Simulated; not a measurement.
# HfSi (model cell, started as rocksalt type): vibrational entropy S against temperature, fitted and tested on a withheld row

System: HfSi (model cell, started as rocksalt type), 1 Hf and 1 Si in the cell, space group Fm-3m. Cell as run: a = 3.787, b = 3.787, c = 3.787 Å, angles 60.0, 60.0, 60.0°, 2 atoms. From the study “HfSi (model cell, started as rocksalt type): from the cell to its phonons”.

Method: DFT PBE, scalar-relativistic, plane waves, PAW. Settings shared by all rows: cutoff 420 eV, 12×12×12 k-mesh, 4×4×4 q-mesh, Methfessel-Paxton occupations, smearing width 0.15 eV. Spin-orbit coupling is left out, which can matter for the heavy elements here. The starting cell was built on a prototype and not taken from a measurement, so the phase need not exist. These are harmonic frequencies at zero temperature: anharmonic shifts, linewidths and thermal expansion are left out.

Harmonic thermodynamic functions per atom, from the density of states. Interpolated from a 4×4×4 q mesh.

Results; the value marked ? is withheld:

```csv
temperature (K),vibrational entropy S (J/mol-atom/K)
0,0.00
50,3.40
100,10.03
200,21.45
300,?
400,36.63
500,41.92
600,46.31
700,50.06
800,53.33
900,56.22
1000,58.82
```

Choose a law, fit it, and give the withheld vibrational entropy S (temperature = 300 K).

**Law.** At high temperature the harmonic entropy is S = 3R [ln(T/θ₀) + 1] + b/T², with kθ₀ the geometric mean of ħω, so S − 3R ln T is a straight line in 1/T² (3R = 24.943 J/(mol K), T in K). Only rows from 300 K up are used. In symbols, S − 3R ln T = c0 + c1 (10⁴/T²), with vibrational entropy S in J/mol-atom/K.

**Fit.** Least squares on 7 rows: the means are 0.026951 for 10⁴/T² and -113.265 for S − 3R ln T; the sums about the means are Sxx = 0.00210642 and Sxy = 0.0267631. So c1 = Sxy/Sxx = 12.7055 and c0 = -113.265 − c1 × 0.026951 = -113.607.

```csv
temperature (K),10⁴/T²,S − 3R ln T,computed,fit,computed − fit
400,0.0625,-112.8175,36.63,36.635,-0.005
500,0.04,-113.0935,41.92,41.915,0.005
600,0.027778,-113.2512,46.31,46.307,0.003
700,0.020408,-113.3462,50.06,50.059,0.001
800,0.015625,-113.4069,53.33,53.328,0.002
900,0.012346,-113.4549,56.22,56.225,-0.005
1000,0.01,-113.4829,58.82,58.823,-0.003
```

The intercept is 3R (1 − ln θ₀), so θ₀ = exp(1 − c0/3R) = 258 K, or 180 cm⁻¹.

**Prediction.** At temperature = 300 K, 10⁴/T² = 0.11111, the fit gives S − 3R ln T = -112.1953, so the law predicts 30.076 J/mol-atom/K. The computed value is 30.04 J/mol-atom/K, 0.036 below the prediction (0.1 % of it). The row lies beyond the fitted rows, so this is an extrapolation.

So the prediction fails: the law follows the fitted rows but not this one.

Measured cost: 6.1 min on 4 threads of Arm Neoverse V1, shared host (DFPT phonons, PBE, HfSi, 2 atoms, k-mesh 12×12×12, cutoff 420 eV, q-mesh 4×4×4).

[Logs are printed without paths, hosts, clocks, repeated set-up lines and the standing remarks that a program may print on its own settings, such as how far it seeks lower states.]

[Hosts, paths, dates, database ids (printed as entryN), source tags and the programs' standing remarks are cut or masked in the printed files.]
